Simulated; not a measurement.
**From PBE to G0W0: GeH/GeH/GeH (chair multilayer)**

Aim: the quasiparticle gap of GeH/GeH/GeH (chair multilayer), starting from PBE.

Program: an electronic-structure code. Level of theory: PBE, then G0W0 on it, plane waves, PAW. Results are calculated unless marked as measured.

## Step 1: The structure

The cell holds 12 atoms: 6 Ge and 6 H. Cell: a = 4.090 Å, b = 4.090 Å, c = 59.600 Å, α = 90.0°, β = 90.0°, γ = 120.0°. Regions: layer 1 (GeH), 4 atoms (2 Ge and 2 H); layer 2 (GeH), 4 atoms (2 Ge and 2 H); layer 3 (GeH), 4 atoms (2 Ge and 2 H). Vacuum lies along c.

The start is a generated structure, not a measured one. In the band run's own cell and settings the largest force is 0.05 eV/Å. The Coulomb interaction is cut off across the vacuum.

## Step 2: Relaxing the structure

The structure is relaxed first.

This step: DFT, PBE-D3(BJ), plane waves, PAW; PAW set soft_1.

File input.yaml:

```yaml
crystal:
  lattice:
    - [4.09, 0.0, 0.0]
    - [-2.045, 3.5420439015, 0.0]
    - [0.0, 0.0, 59.6]
  atoms:
    - { symbol: Ge, position: [0.3333333333, 0.6666666667, 0.402852349] }
    - { symbol: Ge, position: [0.6666666667, 0.3333333333, 0.3904362416] }
    - { symbol: H, position: [0.3333333333, 0.6666666667, 0.4290268456] }
    - { symbol: H, position: [0.6666666667, 0.3333333333, 0.3642617449] }
    - { symbol: Ge, position: [0.3333333333, 0.6666666667, 0.5062080537] }
    - { symbol: Ge, position: [0.6666666667, 0.3333333333, 0.4937919463] }
    - { symbol: H, position: [0.3333333333, 0.6666666667, 0.5323825504] }
    - { symbol: H, position: [0.6666666667, 0.3333333333, 0.4676174496] }
    - { symbol: Ge, position: [0.3333333333, 0.6666666667, 0.6095637584] }
    - { symbol: Ge, position: [0.6666666667, 0.3333333333, 0.597147651] }
    - { symbol: H, position: [0.3333333333, 0.6666666667, 0.6357382551] }
    - { symbol: H, position: [0.6666666667, 0.3333333333, 0.5709731544] }
  periodic: [true, true, false]
kpoints:
  mp_grid: { grid: [6, 6, 1] }
hamiltonian:
  xc: pbe
  dispersion: d3bj
  pseudopotentials: { kind: paw, paw: { folder: soft_1 } }
scf:
  occupations: { method: fermi_dirac, width: 0.02 }
relax:
  f_tol: 0.01
  max_steps: 100
  cell: {}
output:
  write_density: true
  write_potential: true
  elf: true
  volumetric_format: npy
```

Run with:

```sh
$ dft run input.yaml --threads 4 --pin off --max-ram 17510MiB --backend cpu --events-out ev --progress --plain --runs-dir out
```

Numbers of over 12 decimals in the logs are rounded to 6 here.

The program printed:

```text
Engine: dft, x86_64-unknown-linux-gnu
Pseudopotentials: kind: paw
Pseudopotential: Ge, paw, valence charge 14, recommended cutoff 420 eV (normal), soft_1/Ge.paw
Pseudopotential: H, paw, valence charge 1, recommended cutoff 420 eV (normal), soft_1/H.paw
Functional definition: PBE
  parameter kappa = 0.804
  parameter beta = 0.066725
  exchange = pbe_x(kappa = kappa, mu = beta*pi^2/3)
  correlation = pbe_c(beta = beta)
Crystal: 12 atoms, lattice volume = 863.423 Å³
Basis set: ecut = 420 eV, 16783 PW (Γ), exchange–correlation on 60×60×800 points (8 copies of the dense FFT grid, shifted against one another)
Bands: 57, of which v1, the nominal top of the filled ones, is band 45 counted from 1 (44 counted from 0)
Symmetry: 12 space group operations
Space group: P-3m1 (ITA 164), of the structure as read, at distance tolerance 9.5e-5 Å
k-points: 7 of 36
Non-local potential: Ge, projectors of the file, l = 0: 2, l = 1: 2, l = 2: 3, l = 3: 1
Non-local potential: H, projectors of the file, l = 0: 2, l = 1: 1
PAW form: soft (Blöchl's): semilocal exchange-correlation on the pseudo side does not see the compensation charge
PAW one-centre angular grid: Ge, 590 points (default); XC on 64 Gauss nodes
PAW one-centre angular grid: H, 110 points (default); XC on 64 Gauss nodes
Initial density: superposition of atomic densities (neutral atoms: chi_scale 0, normalization atom)
Initial wavefunctions: pseudopotential atomic-orbital guess
Functional: x = pbe(κ = 0.804, μ = 0.219515), c = pbe(β = 0.066725)
SCF iter   1: F=—  HF=-25866.527471 eV  |F-HF|=—  |Δ(HF+E_count)|=         —  Δρ=2.71e-2  dr2=5.32e0  ethr=3.10e-3  ⟨swp⟩=9.7  Hψ=1839  notcnv=0  defer=1
preconditioner: auto → Resta (q_TF=auto, 1.872 Å⁻¹)  ε∞=1.5  [insulator: Δε(μ)=0.901 eV  Ē_g=9.436 eV  σ=0.020 eV  W_gap=1.00  n_scr=100 (ndim 8)  ℏωp=6.9 eV  f_vac=0.696  D(μ)=0.00/eV (n_scr^D=0)  ε∞_Penn≈1.5  vacuum switching on, ρ_ref=6.5e-3 e/Å³]
SCF iter   2: F=—  HF=-25865.308581 eV  |F-HF|=—  |Δ(HF+E_count)|=    1.22e0  Δρ=1.16e-2  dr2=1.06e0  ethr=3.10e-3  ⟨swp⟩=3.6  Hψ=640  notcnv=0  defer=22
SCF iter   3: F=—  HF=-25865.052527 eV  |F-HF|=—  |Δ(HF+E_count)|=   2.56e-1  Δρ=1.33e-3  dr2=1.28e-2  ethr=1.18e-3  ⟨swp⟩=4.0  Hψ=622  notcnv=0  defer=22
SCF iter   4: F=—  HF=-25865.050303 eV  |F-HF|=—  |Δ(HF+E_count)|=   2.22e-3  Δρ=5.11e-4  dr2=3.34e-3  ethr=1.42e-5  ⟨swp⟩=4.1  Hψ=943  notcnv=0  defer=22
SCF iter   5: F=—  HF=-25865.050887 eV  |F-HF|=—  |Δ(HF+E_count)|=   5.84e-4  Δρ=2.42e-4  dr2=2.25e-3  ethr=3.71e-6  ⟨swp⟩=3.4  Hψ=802  notcnv=0  defer=22
SCF iter   6: F=—  HF=-25865.050700 eV  |F-HF|=—  |Δ(HF+E_count)|=   1.87e-4  Δρ=9.07e-5  dr2=1.39e-4  ethr=2.50e-6  ⟨swp⟩=2.4  Hψ=495  notcnv=0  defer=22
SCF iter   7: F=—  HF=-25865.050680 eV  |F-HF|=—  |Δ(HF+E_count)|=   1.98e-5  Δρ=3.35e-5  dr2=1.85e-5  ethr=1.54e-7  ⟨swp⟩=2.3  Hψ=701  notcnv=0  defer=22
SCF iter   8: F=—  HF=-25865.050680 eV  |F-HF|=—  |Δ(HF+E_count)|=   3.00e-7  Δρ=5.43e-6  dr2=3.29e-7  ethr=2.06e-8  ⟨swp⟩=3.3  Hψ=789  notcnv=0  defer=22
SCF iter   9: F=-25865.050680 eV  HF=-25865.050680 eV  |F-HF|=8.16e-9  |Δ(HF+E_count)|=   4.35e-7  Δρ=8.72e-7  dr2=9.57e-9  ethr=1.11e-10  ⟨swp⟩=11.6  Hψ=2931  notcnv=0
SCF 1 converged in 9 iterations: F = -25865.050680 eV  dr2 = 9.57e-9
  greatest PAW one-centre occupation: 0.998 electrons in one spin orbital (limit 2), on the Ge atom at site 9 (counted from 0), in its partial waves of l = 2
relax step   1: F+E_penalty+E_count = -25865.05068043 eV  Δ(F+E_penalty+E_count) = +0.000e0 eV  max|allowed force component| = 1.335e-1 eV/Å  Δτ_max = 0.0000 Å  P = -2.340 N/m  Ω = 863.423 Å³  fix = [c, alpha, beta]  reactions: c -0.000 N/m  (9 SCF iters, dr2 threshold 1.00e-7 eV, accepted)
[... from here on, the SCF cycles and remarks between the steps are left out ...]
relax step   2: F+E_penalty+E_count = -25865.09698631 eV  Δ(F+E_penalty+E_count) = -4.631e-2 eV  max|allowed force component| = 4.789e-2 eV/Å  Δτ_max = 0.1505 Å  P = -0.699 N/m  Ω = 848.077 Å³  energy of the carried Pulay correction = +1.618e-3 eV  fix = [c, alpha, beta]  reactions: c -0.000 N/m  (7 SCF iters, dr2 threshold 1.20e-6 eV, accepted)
relax step   3: F+E_penalty+E_count = -25865.12434385 eV  Δ(F+E_penalty+E_count) = -2.736e-2 eV  max|allowed force component| = 4.985e-2 eV/Å  Δτ_max = 0.1953 Å  P = +0.352 N/m  Ω = 838.347 Å³  energy of the carried Pulay correction = +2.659e-3 eV  fix = [c, alpha, beta]  reactions: c +0.000 N/m  (7 SCF iters, dr2 threshold 1.78e-7 eV, accepted)
relax step   4: F+E_penalty+E_count = -25865.14934454 eV  Δ(F+E_penalty+E_count) = -2.500e-2 eV  max|allowed force component| = 5.621e-2 eV/Å  Δτ_max = 0.1961 Å  P = +0.452 N/m  Ω = 838.710 Å³  energy of the carried Pulay correction = +2.620e-3 eV  fix = [c, alpha, beta]  reactions: c +0.000 N/m  (8 SCF iters, dr2 threshold 1.55e-7 eV, accepted)
relax step   5: F+E_penalty+E_count = -25865.17402788 eV  Δ(F+E_penalty+E_count) = -2.468e-2 eV  max|allowed force component| = 9.292e-2 eV/Å  Δτ_max = 0.1952 Å  P = +0.065 N/m  Ω = 840.422 Å³  energy of the carried Pulay correction = +2.436e-3 eV  fix = [c, alpha, beta]  reactions: c +0.000 N/m  (8 SCF iters, dr2 threshold 1.97e-7 eV, accepted)
relax step   6: F+E_penalty+E_count = -25865.19745113 eV  Δ(F+E_penalty+E_count) = -2.342e-2 eV  max|allowed force component| = 4.547e-2 eV/Å  Δτ_max = 0.1915 Å  P = +0.006 N/m  Ω = 843.133 Å³  energy of the carried Pulay correction = +2.145e-3 eV  fix = [c, alpha, beta]  reactions: c +0.000 N/m  (7 SCF iters, dr2 threshold 5.40e-7 eV, accepted)
relax step   7: F+E_penalty+E_count = -25865.21688281 eV  Δ(F+E_penalty+E_count) = -1.943e-2 eV  max|allowed force component| = 1.730e-2 eV/Å  Δτ_max = 0.1911 Å  P = -0.007 N/m  Ω = 843.583 Å³  energy of the carried Pulay correction = +2.097e-3 eV  fix = [c, alpha, beta]  reactions: c -0.000 N/m  (8 SCF iters, dr2 threshold 1.29e-7 eV, accepted)
relax step   8: F+E_penalty+E_count = -25865.22811337 eV  Δ(F+E_penalty+E_count) = -1.123e-2 eV  max|allowed force component| = 5.798e-3 eV/Å  Δτ_max = 0.1947 Å  P = +0.046 N/m  Ω = 844.755 Å³  energy of the carried Pulay correction = +1.972e-3 eV  fix = [c, alpha, beta]  reactions: c +0.000 N/m  (8 SCF iters, dr2 threshold 1.87e-8 eV, accepted)
relax step   9: F+E_penalty+E_count = -25865.22883022 eV  Δ(F+E_penalty+E_count) = -7.169e-4 eV  max|allowed force component| = 3.626e-3 eV/Å  Δτ_max = 0.0964 Å  P = +0.020 N/m  Ω = 846.111 Å³  energy of the carried Pulay correction = +1.827e-3 eV  fix = [c, alpha, beta]  reactions: c +0.000 N/m  (10 SCF iters, accepted)
relax step  10: F+E_penalty+E_count = -25865.22901158 eV  Δ(F+E_penalty+E_count) = -1.814e-4 eV  max|allowed force component| = 1.022e-3 eV/Å  Δτ_max = 0.0288 Å  P = +0.007 N/m  Ω = 845.883 Å³  energy of the carried Pulay correction = +1.851e-3 eV  fix = [c, alpha, beta]  reactions: c +0.000 N/m  (10 SCF iters, accepted)
relax step  11: F+E_penalty+E_count = -25865.22730227 eV  Δ(F+E_penalty+E_count) = +1.709e-3 eV  max|allowed force component| = 7.534e-4 eV/Å  Δτ_max = 0.0000 Å  P = -0.005 N/m  Ω = 845.883 Å³  fix = [c, alpha, beta]  reactions: c -0.000 N/m  stress off target by 4.94e-3 N/m on what of the cell is left free  SCF on the basis re-selected at this cell (its energy is not comparable with the rows above)  (7 SCF iters)
basis re-selected at this cell: Δ(F+E_penalty+E_count) = +1.709e-3 eV, ΔP = -0.012 N/m vs the last step (what re-selecting the basis moved, of the pressure what is left beyond the Pulay correction that the steps carried, after the strain that the cell walked since its last selection, with what the two solves' SCF thresholds leave and, on support functions, any second-order correction that the steps lacked; it is no m [...]
WARN: The output density's exchange-correlation potential varies sharply where the density is thin. Do not read a vacuum level from v_tot or v_xc, or from such a field of the output density. On a cell that repeats whose density bears no net charge and no dipole along the vacuum's axis use v_es (v_loc + v_h of the components); under efield.dipole_correction with no amplitude use v_es + v_field, which holds any externa [...]
SCF converged after 7 iterations
Free energy (F): -25865.227302 eV
Harris-Foulkes:  -25865.227302 eV  (|F-HF|=2.36e-10)
Internal energy: -25865.227302 eV  (E = F + TS)
E sigma→0 (E₀):  -25865.227302 eV
Fermi energy:    -4.427054 eV
--- Per-component energies (eV) ---
  E_band       = -2020.744958
  E_kinetic    = 633.310775
  E_local      = -547015.454073  (includes V_loc(G=0)·N_el)
  E_nonlocal   = 1314.857823
  E_hartree    = 272632.651917
  E_xc         = -479.736353
  E_vxc        = -454.882105  (∫ρ·V_xc dr)
  E_paw        = -12089.412595  (= ΣΔE_a)
  E_vpaw       = -1763.875644  (= ΣTr[D̂ρ^β])
  E_aug_tail   = -0.005518  (compensation charges beyond the density's cutoff)
  E_ewald      = 259139.965332
  E_disp       = -1.404611  (pairwise vdW)
  E_smearing   = -0.000000  (= −TS)
  E_closure    = -0.000000  (closes the sum)
  Σ components = -25865.227302   (vs F -25865.227302, Δ=0.00e0)
--- Forces (eV/Å), atoms counted from 1 ---
  atom   1  Ge    -0.00000000     0.00000000     0.00008888
  atom   2  Ge     0.00000000    -0.00000000     0.00015067
  atom   3  H      0.00000000     0.00000000     0.00075336
  atom   4  H     -0.00000000     0.00000000    -0.00044514
  atom   5  Ge    -0.00000000     0.00000000     0.00073628
  atom   6  Ge     0.00000000    -0.00000000    -0.00073628
  atom   7  H      0.00000000    -0.00000000     0.00074691
  atom   8  H     -0.00000000     0.00000000    -0.00074691
  atom   9  Ge    -0.00000000     0.00000000    -0.00015067
  atom  10  Ge     0.00000000    -0.00000000    -0.00008888
  atom  11  H      0.00000000    -0.00000000     0.00044514
  atom  12  H     -0.00000000     0.00000000    -0.00075336
  max |Σ_I F_I| component: 4.77e-18 eV/Å
--- 2D stress c σ (N/m, compression-positive) ---
       -0.004941       0.000000      -0.000000
        0.000000      -0.004941      -0.000000
       -0.000000      -0.000000      -0.000000
  P = ½ c Tr σ = -0.0049 N/m
--- Band table (eV; the first three rows and the last of 7) ---
  k-point 0: bands = [... 41 lower, -4.9178, -4.9178, -4.8878, -4.8878, -3.9845, -3.7263, -3.6268, -0.9535 (-0.9535°), ... 8 higher]
  k-point 1: bands = [... 41 lower, -6.5037, -5.4921, -5.4355, -5.4017, -2.5695, -2.4789, -2.3627, -1.0398 (-1.0398°), ... 8 higher]
  k-point 2: bands = [... 41 lower, -7.2602, -6.2127, -6.1528, -6.1162, -3.0231, -2.8010, -2.6493, -1.2328, ... 8 higher]
  k-point 6: bands = [... 41 lower, -8.0063, -8.0063, -7.6048, -7.6048, -1.3106, -1.1356, -1.1356, -0.6680, ... 8 higher]
  ° read free of the cell's end (the report's vacuum.weakly_bound_levels)
--- Relaxed structure (10 steps of the walk, 10 accepted, 1 SCFs on fresh bases) ---
  F+E_penalty+E_count = -25865.22730227 eV   max|allowed force component| = 7.534e-4 eV/Å   (the final SCF, on the basis selected at the relaxed cell)
  cell:  # Å, volume = 845.8830 Å³
    - [4.048244, 0, 0]
    - [-2.024122, 3.505882, 0]
    - [0, 0, 59.6]
  atoms:
    - { symbol: Ge, position: [0.333333, 0.666667, 0.425232] }
    - { symbol: Ge, position: [0.666667, 0.333333, 0.412914] }
    - { symbol: H, position: [0.333333, 0.666667, 0.451180] }
    - { symbol: H, position: [0.666667, 0.333333, 0.386901] }
    - { symbol: Ge, position: [0.333333, 0.666667, 0.506113] }
    - { symbol: Ge, position: [0.666667, 0.333333, 0.493887] }
    - { symbol: H, position: [0.333333, 0.666667, 0.532066] }
    - { symbol: H, position: [0.666667, 0.333333, 0.467934] }
    - { symbol: Ge, position: [0.333333, 0.666667, 0.587086] }
    - { symbol: Ge, position: [0.666667, 0.333333, 0.574768] }
    - { symbol: H, position: [0.333333, 0.666667, 0.613099] }
    - { symbol: H, position: [0.666667, 0.333333, 0.548820] }
```

Elapsed: 24 s, on 4 threads of AMD EPYC 9R45, shared host; peak memory 1.6 GiB.

Step by step:

```
step  energy less that of the first step (eV)  largest force component (eV/Å)  volume (Å³)
   1                                   0.0000                          0.1335       863.42
   2                                  -0.0463                          0.0479       848.08
   3                                  -0.0737                          0.0498       838.35
   4                                  -0.0987                          0.0562       838.71
   5                                  -0.1233                          0.0929       840.42
   6                                  -0.1468                          0.0455       843.13
   7                                  -0.1662                          0.0173       843.58
   8                                  -0.1774                          0.0058       844.76
   9                                  -0.1781                          0.0036       846.11
  10                                  -0.1783                          0.0010       845.88
 11*                                  -0.1766                          0.0008       845.88
```

Relaxation steps marked * repeat the geometry before them on a plane-wave basis chosen anew for their cell, so energy and pressure can jump there.

Forces are held to the 12 operations that the run works with; a distortion that breaks them can't arise in this run.

```
cell as run  before  after  change
      a (Å)   4.090  4.048  -1.0 %
      b (Å)   4.090  4.048  -1.0 %
```

The atoms that moved most (Å, along periodic axes as changes of fractional coordinates times the final cell, across vacuum about the mean position):

```
atom     dx     dy      dz  length
  H4  0.000  0.000   1.349   1.349
 H11  0.000  0.000  -1.349   1.349
 Ge9  0.000  0.000  -1.340   1.340
 Ge2  0.000  0.000   1.340   1.340
 Ge1  0.000  0.000   1.334   1.334
Ge10  0.000  0.000  -1.334   1.334
  H3  0.000  0.000   1.320   1.320
 H12  0.000  0.000  -1.320   1.320
```

The program's warnings for this run: xc potential rough in thin density.

[end of part 1 of 3]

[Paths, hosts, dates, memory and timing lines, banners, echoed tables and standing remarks are left out of the program output.]

[Logs are printed without paths, hosts, clocks, repeated set-up lines and the standing remarks that a program may print on its own settings, such as how far it seeks lower states.]

[Runs of the session that timed out or met a known fault of the program may be left out.]

[Cells called generated may have been cut or substituted from an entry of the Crystallography Open Database or the Materials Project.]

[Hosts, paths, dates, database ids (printed as entryN), source tags and the programs' standing remarks are cut or masked in the printed files.]
